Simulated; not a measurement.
# Stack of 1T-ZrO2 under honeycomb GeC, upper layer turned by 180° in a perpendicular field, part 3 of 3

Aim: how the stack of 1T-ZrO2 under honeycomb GeC, upper layer turned by 180° screens a field along its normal, and what the field does to its bands. A positive field points along +c.

Plane-wave DFT, LDA, built-in PAW (the session's first sound run).

So far, gap along the path (eV): step 3 (single point, field 0) 1.29; step 5 (field -0.03 V/Å) 1.31; step 6 (field 0.15 V/Å) 1.15; step 7 (field 0.25 V/Å) 1.06; step 8 (field -0.25 V/Å) 1.49.

## Step 9: Response, atoms held

This step: plane-wave DFT, LDA, built-in PAW; response to a field along the normal, atoms held.

The dipoles give the slope, and the difference of two potentials shows where the field is screened.

Numbers from this step:

* equivalent conductor thickness p/(ε₀AE): 5.777 Å
* distance between the outer atoms: 5.058 Å

Dipole of the cell against applied field:

```
applied field (V/Å)  dipole of the cell (e·Å)
             -0.250                   -0.0688
             -0.030                  -0.00629
              0.000                   0.00226
              0.030                    0.0108
              0.150                    0.0451
              0.250                    0.0738
```

Local field over the applied field, running mean. From the potentials at -0.03 and 0.03 V/Å; running mean over 2.5 Å. Table of local field over applied field by z:

z (Å), local field over applied field and a bar from the least value:
```
      4.5      1.000 ##############################
      5.0      0.999 ##############################
      5.5      0.998 ##############################
      6.0      0.992 ##############################
      6.5      0.972 #############################
      7.0      0.916 ###########################
      7.5      0.804 #######################
      8.0      0.655 ##################
      8.5      0.489 ############
      9.0      0.334 ######
      9.5      0.219 ##
     10.0      0.181 #
     10.5      0.211 ##
     11.0      0.292 #####
     11.5      0.368 #######
     12.0      0.393 ########
     12.5      0.362 #######
     13.0      0.299 #####
     13.5      0.206 ##
     14.0      0.159 
     14.5      0.220 ##
     15.0      0.364 #######
     15.5      0.533 #############
     16.0      0.712 ####################
     16.5      0.858 #########################
     17.0      0.942 ############################
     17.5      0.979 #############################
     18.0      0.993 ##############################
     18.5      0.998 ##############################
     19.0      0.999 ##############################
```

Electrons, planar mean, per unit field. Induced electron density against z:

z (Å), induced electron density (e/Å³ per V/Å) and a bar from the least value:
```
      4.5    0.00000 ################
      5.0    0.00000 ################
      5.5    0.00001 ################
      6.0    0.00003 ################
      6.5    0.00011 ################
      7.0    0.00040 #################
      7.5    0.00120 #####################
      8.0    0.00280 ############################
      8.5    0.00326 ##############################
      9.0    0.00135 ######################
      9.5    0.00053 ##################
     10.0    0.00006 ################
     10.5   -0.00083 ############
     11.0   -0.00102 ###########
     11.5   -0.00240 #####
     12.0   -0.00068 #############
     12.5    0.00176 #######################
     13.0    0.00298 #############################
     13.5    0.00079 ###################
     14.0   -0.00011 ###############
     14.5   -0.00032 ##############
     15.0   -0.00352 
     15.5   -0.00333 #
     16.0   -0.00185 #######
     16.5   -0.00078 ############
     17.0   -0.00028 ##############
     17.5   -0.00009 ###############
     18.0   -0.00003 ###############
     18.5   -0.00001 ################
     19.0    0.00000 ################
```

The smaller of the gaps on the path and on the k-mesh, counted as 0 under 0.03 eV. Gap against applied field:

```
applied field (V/Å)  gap (eV)
             -0.250      1.49
             -0.030      1.31
              0.000      1.29
              0.030      1.26
              0.150      1.15
              0.250      1.06
```

By hand: between -0.03 and 0.03 V/Å the dipole changes by 0.01711 e·Å, a slope of 0.2851 e·Å²/V. A perfect conductor of thickness t has p = ε₀AEt, so t = 180.95 × 0.2851 / 8.930 = 5.78 Å (e/ε₀ = 180.95 V·Å, A in Å²).

The induced dipole is that of a conductor 5.78 Å thick.

## Step 10: With spin-orbit coupling, k-mesh 12×12×1

This step: plane-wave DFT, PBE, fully relativistic PAW with spin-orbit coupling.

Heavy atoms split their bands by spin-orbit coupling, so this run uses fully relativistic files and two-component states.

Contents of input.yaml:

```yaml
crystal:
  lattice:
    - [3.2111184395, 0.0, 0.0]
    - [-1.6055592197, 2.7809101431, 0.0]
    - [0.0, 0.0, 23.0580813798]
  atoms:
    - { symbol: O, position: [0.6666666667, 0.3333333333, 0.3903186849] }
    - { symbol: Zr, position: [0.0, 0.0, 0.4317830099] }
    - { symbol: O, position: [0.3333333333, 0.6666666667, 0.4732537767] }
    - { symbol: C, position: [0.6666666667, 0.3333333333, 0.6096813151] }
    - { symbol: Ge, position: [0.0, 0.0, 0.6093236432] }
kpoints:
  mp_grid: { grid: [12, 12, 1] }
  band_path:
    path: [[0, 0, 0], [0.5, 0, 0], [0.33333333, 0.33333333, 0], [0, 0, 0]]
    npoints: 16
hamiltonian:
  xc: pbe
  pseudopotentials: { kind: paw_fr }
magnetization:
  noncollinear: true
  spin_orbit: true
scf:
  occupations: { method: fermi_dirac, width: 0.02585 }
  convergence: { dr2_threshold: 1.0e-09 }
efield:
  axis: 3
  dipole_correction: true
  ramp_position: 0.97
  ramp_width: 0.06
  amplitude: 0
output:
  write_potential: true
  write_density: true
  volumetric_format: npy
```

On the command line:

```
$ dft run input.yaml --threads 4 --pin off --max-ram 6144MiB --backend cpu --events-out ev --progress --plain --runs-dir out
```

Numbers of over 12 decimals in the logs are rounded to 6 here.

The program printed:

```text
[...]
non-collinear run that drives no moment, with spin-orbit: no starting moment large enough to seed its density (crystal.atoms[].spin), no starting occupations that ask for one, no magnetisation constraint and no magnetic field, so the semilocal B_xc is pinned to zero
Crystal: 5 atoms, lattice volume = 205.905 Å³
Basis set: ecut = 420 eV, 4085 PW (Γ)
Bands: 52, of which v1, the nominal top of the filled ones, is band 42 counted from 1 (41 counted from 0)
Symmetry: 6 space group operations + 6 with time reversal
[...]
k-points: 19 of 144 (time reversal used)
Projection manifold: j_resolved (fully-relativistic pseudo-atomic orbitals)
[...]
SCF iter   1: F=—  HF=-9874.709137 eV  |F-HF|=—  |Δ(HF+E_count)|=         —  Δρ=9.67e-2  dr2=2.27e1  dr2_m=0.00e0 (ungated)  ethr=3.10e-3  |M|=0.00e0 ∫|m|=0.00e0 μB  |m|>n=0.0e0 m-floor=0.0e0 τ_xc=0.0e0  β_m=0.30  p=-0.000 e·Å  D=-5.37e-7 V/Å  ΔV_dip=0.00 eV  dr2_dipole=3.35e-5  V_vac-E_F(+/−)=7.27/7.27 eV  ⟨swp⟩=9.1  Hψ=4991  notcnv=0
[...]
SCF iter  13: F=-9868.403414 eV  HF=-9868.403414 eV  |F-HF|=6.80e-10  |Δ(HF+E_count)|=   1.95e-9  Δρ=7.04e-7  dr2=5.26e-10  dr2_m=0.00e0 (ungated)  ethr=2.38e-12  |M|=0.00e0 ∫|m|=0.00e0 μB  |m|>n=0.0e0 m-floor=0.0e0 τ_xc=0.0e0  p=-0.000 e·Å  D=-2.93e-4 V/Å  ΔV_dip=0.01 eV  dr2_dipole=1.61e-11  V_vac-E_F(+/−)=4.16/4.15 eV  ⟨swp⟩=17.3  Hψ=4112  notcnv=0
SCF 1 converged in 13 iterations: F = -9868.403414 eV  dr2 = 5.26e-10
[...]
SCF converged after 13 iterations
Magnetization: |M| = 0.0000 μB,  M = (+0.0000, +0.0000, +0.0000) μB
Absolute magnetization: 0.0000 μB (∫|m|)
  site 0: m = (+0.0000, +0.0000, +0.0000) μB, |m| = 0.0000 μB  (R = 0.86 Å)
  site 1: m = (+0.0000, +0.0000, +0.0000) μB, |m| = 0.0000 μB  (R = 0.86 Å)
  site 2: m = (+0.0000, +0.0000, +0.0000) μB, |m| = 0.0000 μB  (R = 0.86 Å)
  site 3: m = (+0.0000, +0.0000, +0.0000) μB, |m| = 0.0000 μB  (R = 0.76 Å)
  site 4: m = (+0.0000, +0.0000, +0.0000) μB, |m| = 0.0000 μB  (R = 0.76 Å)
Free energy (F): -9868.403414 eV
[...]
Internal energy: -9868.403414 eV  (E = F + TS)
E sigma→0 (E₀):  -9868.403414 eV
Fermi energy:    0.719700 eV
Dipole field:    D = -0.000298 V/Å  (p = -0.000339 e·Å, saw-weighted, corrected)
Work function:   Φ+ = 4.1561 eV   Φ− = 4.1493 eV
[...]
--- Band table (eV; the first three rows and the last of 19) ---
  k-point 0: bands = [... 38 lower, -1.0519, -1.0519, -0.9887, -0.9887, 1.7243, 1.7243, 1.7322, 1.7322, ... 6 higher]
  k-point 1: bands = [... 38 lower, -1.6997, -1.6987, -1.2108, -1.2108, 1.7586, 1.7588, 1.8935, 1.8935, ... 6 higher]
  k-point 2: bands = [... 38 lower, -2.8926, -2.8783, -1.6807, -1.6807, 1.8107, 1.8110, 2.3074, 2.3075, ... 6 higher]
  k-point 18: bands = [... 38 lower, -3.4768, -3.4763, 0.0104, 0.0153, 1.4266, 1.4266, 2.4013, 2.4026, ... 6 higher]
```

Elapsed: 48 s, on 4 threads of Arm Neoverse V1, shared host; peak memory 1.4 GiB; 3.1 min of CPU time.

This step gave:

```
gap on the k-mesh                  : 1.411 eV
dipole along the normal            : -3.39e-4 e·Å
gap along the path                 : 1.411 eV
smallest direct gap along the path : 1.411 eV
ionisation energy, upper face      : 4.860 eV
electron affinity, upper face      : 3.449 eV
gap, the smaller of path and mesh  : 1.411 eV
```

Electronic bands along the path, in eV, zero at the Fermi level of the run, which the smearing sets inside the gap:

```
  point  band 39  band 40  band 41  band 42  band 43  band 44  band 45  band 46
      Γ    -1.77    -1.77    -1.71    -1.71     1.00     1.00     1.01     1.01
halfway    -3.24    -3.24    -2.94    -2.94     1.14     1.14     2.08     2.08
      M    -3.83    -3.83    -1.45    -1.45     0.98     0.98     1.69     1.69
halfway    -4.14    -4.14    -1.18    -1.17     0.97     0.97     1.74     1.74
      K    -4.20    -4.20    -0.71    -0.70     0.71     0.71     1.68     1.68
halfway    -3.74    -3.72    -2.96    -2.96     1.54     1.54     1.76     1.76
      Γ    -1.77    -1.77    -1.71    -1.71     1.00     1.00     1.01     1.01
```

The gap is 1.41 eV, with the valence edge 4.86 eV and the conduction edge 3.45 eV under the upper vacuum level.

## Step 11: With spin-orbit coupling, k-mesh 12×12×1, field 0.3 V/Å

The same in a field along the normal.

Changes to input.yaml since step 10:

```diff
@@ -13,5 +13,3 @@
   mp_grid: { grid: [12, 12, 1] }
-  band_path:
-    path: [[0, 0, 0], [0.5, 0, 0], [0.33333333, 0.33333333, 0], [0, 0, 0]]
-    npoints: 16
+  band_path: { path: [[0, 0, 0], [0.12, 0, 0]], npoints: 24 }
 hamiltonian:
@@ -30,3 +28,3 @@
   ramp_width: 0.06
-  amplitude: 0
+  amplitude: 0.3
 output:
```

The program printed:

```text
[...]
Crystal: 5 atoms, lattice volume = 205.905 Å³
Basis set: ecut = 420 eV, 4085 PW (Γ)
Bands: 52, of which v1, the nominal top of the filled ones, is band 42 counted from 1 (41 counted from 0)
Symmetry: 6 space group operations + 6 with time reversal
[...]
k-points: 19 of 144 (time reversal used)
[...]
k-point 1: bands = [... 38 lower, -1.4308, -1.4301, -0.9420, -0.9419, 1.6764, 1.6766, 1.8114, 1.8114, ... 6 higher]
  k-point 2: bands = [... 38 lower, -2.7241, -2.7097, -1.4118, -1.4118, 1.7280, 1.7283, 2.2252, 2.2254, ... 6 higher]
  k-point 18: bands = [... 38 lower, -3.5608, -3.5602, 0.2808, 0.2857, 1.4152, 1.4152, 2.5995, 2.6009, ... 6 higher]
[key lines of the parts left out:]
SCF converged after 13 iterations
Magnetization: |M| = 0.0000 μB,  M = (+0.0000, +0.0000, +0.0000) μB
Free energy (F): -9868.416108 eV
Fermi energy:    0.849074 eV
Dipole field:    D = 0.074778 V/Å  (p = 0.085090 e·Å, saw-weighted, corrected)
```

It took 40 s on 4 threads; peak memory 1.4 GiB; 2.6 min of CPU time.

Numbers from this step:

```
gap on the k-mesh                  : 1.130 eV
dipole along the normal            : 0.08509 e·Å
gap along the path                 : 2.362 eV
smallest direct gap along the path : 2.362 eV
gap, the smaller of path and mesh  : 1.130 eV
```

The dipole is 0.0851 e·Å, and the gap 1.130 eV.

## Step 12: Spin splitting near the zone centre

This step: plane-wave DFT, PBE, fully relativistic PAW with spin-orbit coupling; spin splitting near the zone centre.

Levels that meet at the zone centre are followed outwards; a split that grows in proportion to k gives the Rashba parameter as ΔE/2k.

Numbers from this step:

| Item | Value |
| --- | --- |
| largest split over 2k that stays linear in k | 0 eV Å |

Groups of levels that meet at the zone centre and whose split, tested at two k, grows in proportion to k or stays under 1 meV; groups that fail this test are left out. Spin splitting, by row:

```
level at the first point (eV from the Fermi level)  states  split at k = 0.034 1/A (eV)  split over 2k (eV Å)
                                            -1.632       2                      1.00e-4                     0
                                            -1.569       2                            0                     0
                                            0.7932       2                      1.00e-4                     0
                                            0.8011       2                            0                     0
                                             2.023       2                            0                     0
                                             2.482       2                      2.00e-4                     0
```

## Step 13: A changed input

This step: plane-wave DFT, LDA, built-in PAW.

A run with a changed input: it repeats the earlier run at 0.03 V/Å with efield.dipole_correction from true to false and efield.amplitude from 0.03 to 0.2.

input.yaml, the sections that differ from step 11:

```yaml
kpoints:
  mp_grid: { grid: [18, 18, 1] }
  band_path:
    path: [[0, 0, 0], [0.5, 0, 0], [0.33333333, 0.33333333, 0], [0, 0, 0]]
    npoints: 16
hamiltonian:
  xc: lda
scf:
  occupations: { method: fermi_dirac, width: 0.02585 }
  convergence: { dr2_threshold: 1.0e-10 }
efield:
  axis: 3
  dipole_correction: false
  ramp_position: 0.97
  ramp_width: 0.06
  amplitude: 0.2
# crystal, output: as in step 11
# magnetization: removed
```

The program printed:

```text
[...]
Crystal: 5 atoms, lattice volume = 205.905 Å³
Basis set: ecut = 420 eV, 4085 PW (Γ)
Bands: 26, of which v1, the nominal top of the filled ones, is band 21 counted from 1 (20 counted from 0)
Symmetry: 6 space group operations
[...]
k-points: 37 of 324 (time reversal used)
[...]
SCF iter   1: F=—  HF=-9649.608347 eV  |F-HF|=—  |Δ(HF+E_count)|=         —  Δρ=9.51e-3  dr2=2.15e-1  ethr=1.77e-3  p=0.074 e·Å  V_vac-E_F(+/−)=6.38/2.43 eV  ⟨swp⟩=8.8  Hψ=5314  notcnv=0
[...]
SCF iter  13: F=-9649.549323 eV  HF=-9649.549323 eV  |F-HF|=3.64e-12  |Δ(HF+E_count)|=  6.55e-11  Δρ=7.63e-8  dr2=1.13e-11  ethr=1.00e-12  p=0.080 e·Å  V_vac-E_F(+/−)=6.35/2.41 eV  ⟨swp⟩=1.2  Hψ=2325  notcnv=0
SCF 1 converged in 13 iterations: F = -9649.549323 eV  dr2 = 1.13e-11
[...]
SCF converged after 13 iterations
Free energy (F): -9649.549323 eV
[...]
Internal energy: -9649.549323 eV  (E = F + TS)
E sigma→0 (E₀):  -9649.549323 eV
Fermi energy:    0.452560 eV
Dipole field:    D = 0.069897 V/Å  (p = 0.079536 e·Å, saw-weighted)
Work function:   not extracted (applied field tilts the vacuum); planar V_es + V_field profile in the machine report
[...]
--- Band table (eV; the first three rows and the last of 37) ---
  k-point 0: bands = [... 17 lower, -3.6189, -3.4652, -1.1364, -1.1364, 1.2486, 1.2486, 2.4747, 3.0994, ... 1 higher]
  k-point 1: bands = [... 17 lower, -3.6653, -3.4126, -1.4524, -1.2253, 1.2635, 1.3254, 2.5532, 3.2214, ... 1 higher]
  k-point 2: bands = [... 17 lower, -3.7884, -3.2869, -2.2390, -1.4662, 1.2946, 1.5369, 2.6926, 3.4850, ... 1 higher]
  k-point 36: bands = [... 17 lower, -4.5869, -4.5330, -3.8911, -0.0669, 0.9773, 2.1740, 2.6084, 2.6284, ... 1 higher]
```

Wall time 11 s (4 threads); peak memory 0.59 GiB.

```
                               quantity  this run  earlier run  difference
          dipole along the normal (e·Å)   0.07954      0.01082       0.069
                gap along the path (eV)     1.044        1.262       -0.22
smallest direct gap along the path (eV)     1.044        1.262       -0.22
                 gap on the k-mesh (eV)     1.044        1.262       -0.22
```

The applied field differs, and the slope found earlier predicts a dipole of 0.0593 e·Å; this run gives 0.0795 e·Å, 0.020 e·Å more.

With the dipole correction off, the periodic images add a field of their own to the typed one.

Besides the dipole, what moves beyond 0.01 in its unit (for the dipole 0.5 % and 5e-5 e·Å): gap along the path (-0.218 eV), smallest direct gap along the path (-0.218 eV) and gap on the k-mesh (-0.218 eV).

These numbers are not those of the isolated slab.

## Step 14: A changed input

Another changed input: it repeats the earlier run at 0.03 V/Å with efield.ramp_width from 0.06 to 0.15 and efield.dipole_correction from true to false.

Changes to input.yaml since step 13:

```diff
@@ -25,4 +25,4 @@
   ramp_position: 0.97
-  ramp_width: 0.06
-  amplitude: 0.2
+  ramp_width: 0.15
+  amplitude: 0.03
 output:
```

The program printed:

```text
[...]
Crystal: 5 atoms, lattice volume = 205.905 Å³
Basis set: ecut = 420 eV, 4085 PW (Γ)
Bands: 26, of which v1, the nominal top of the filled ones, is band 21 counted from 1 (20 counted from 0)
Symmetry: 6 space group operations
[...]
k-points: 37 of 324 (time reversal used)
[...]
SCF iter   1: F=—  HF=-9649.607758 eV  |F-HF|=—  |Δ(HF+E_count)|=         —  Δρ=9.20e-3  dr2=2.21e-1  ethr=1.77e-3  p=0.074 e·Å  V_vac-E_F(+/−)=4.92/4.61 eV  ⟨swp⟩=9.1  Hψ=5361  notcnv=0
[...]
SCF iter  12: F=-9649.541345 eV  HF=-9649.541345 eV  |F-HF|=1.13e-10  |Δ(HF+E_count)|=  7.82e-11  Δρ=2.08e-7  dr2=8.31e-11  ethr=1.00e-12  p=0.014 e·Å  V_vac-E_F(+/−)=4.80/4.28 eV  ⟨swp⟩=11.2  Hψ=3074  notcnv=0
SCF 1 converged in 12 iterations: F = -9649.541345 eV  dr2 = 8.31e-11
[...]
SCF converged after 12 iterations
Free energy (F): -9649.541345 eV
[...]
Internal energy: -9649.541345 eV  (E = F + TS)
E sigma→0 (E₀):  -9649.541345 eV
Fermi energy:    0.326344 eV
Dipole field:    D = 0.012686 V/Å  (p = 0.014435 e·Å, saw-weighted)
Work function:   not extracted (applied field tilts the vacuum); planar V_es + V_field profile in the machine report
[...]
--- Band table (eV; the first three rows and the last of 37) ---
  k-point 0: bands = [... 17 lower, -3.5899, -3.5899, -1.3653, -1.3653, 1.2757, 1.2757, 2.3990, 2.9880, ... 1 higher]
  k-point 1: bands = [... 17 lower, -3.6363, -3.5422, -1.6814, -1.4542, 1.2907, 1.3525, 2.5059, 3.0732, ... 1 higher]
  k-point 2: bands = [... 17 lower, -3.7595, -3.4272, -2.4676, -1.6952, 1.3219, 1.5641, 2.6890, 3.2754, ... 1 higher]
  k-point 36: bands = [... 17 lower, -4.5381, -4.5250, -3.8624, -0.2971, 0.9538, 1.9949, 2.6369, 2.6551, ... 1 higher]
```

The job ended after 10 s (4 threads; peak memory 0.59 GiB).

```
                               quantity  this run  earlier run  difference
          dipole along the normal (e·Å)   0.01444      0.01082      0.0036
                gap along the path (eV)     1.251        1.262      -0.011
smallest direct gap along the path (eV)     1.251        1.262      -0.011
                 gap on the k-mesh (eV)     1.251        1.262      -0.011
```

With the dipole correction off, the periodic images add a field of their own to the typed one.

What moves beyond 0.01 in its unit (for the dipole 0.5 % and 5e-5 e·Å): dipole along the normal (+0.00362 e·Å), gap on the k-mesh (-0.0112 eV), gap along the path (-0.0112 eV) and smallest direct gap along the path (-0.0112 eV).

These numbers are not those of the isolated slab.

## Step 15: Summary of results

```
gap without field                                       : 1.29 eV
ionisation energy, upper face                           : 5.15 eV
electron affinity, upper face                           : 3.86 eV
step between the vacuum levels                          : -0.0459 eV
equivalent conductor thickness, atoms held              : 5.78 Å
largest split over 2k that stays linear in k at 0.3 V/Å : 0 eV Å
```

What this shows: The induced dipole equals that of a perfect conductor 5.78 Å thick, while the outer atoms lie 5.06 Å apart; an out-of-plane ε follows only once a thickness t is chosen, by 1 − 1/ε = 5.78 Å / t. The two faces differ: the vacuum level above lies 0.05 eV lower than the one below. The gap goes from 1.29 eV to 1.49 eV at -0.25 V/Å. With the field reversed the gap is 1.06 eV at 0.25 V/Å. Semilocal functionals give gaps that are too small, and excitons are not included. The field series itself is without spin-orbit coupling.

[Logs are printed without paths, hosts, clocks, repeated set-up lines and the standing remarks that a program may print on its own settings, such as how far it seeks lower states.]

[Hosts, paths, dates, database ids (printed as entryN), source tags and the programs' standing remarks are cut or masked in the printed files.]

[Maps of the electrostatic potential energy from the program leave out the sawtooth potential of an applied field or a dipole correction, so their vacuum need not be flat; planar profiles and work functions include it.]
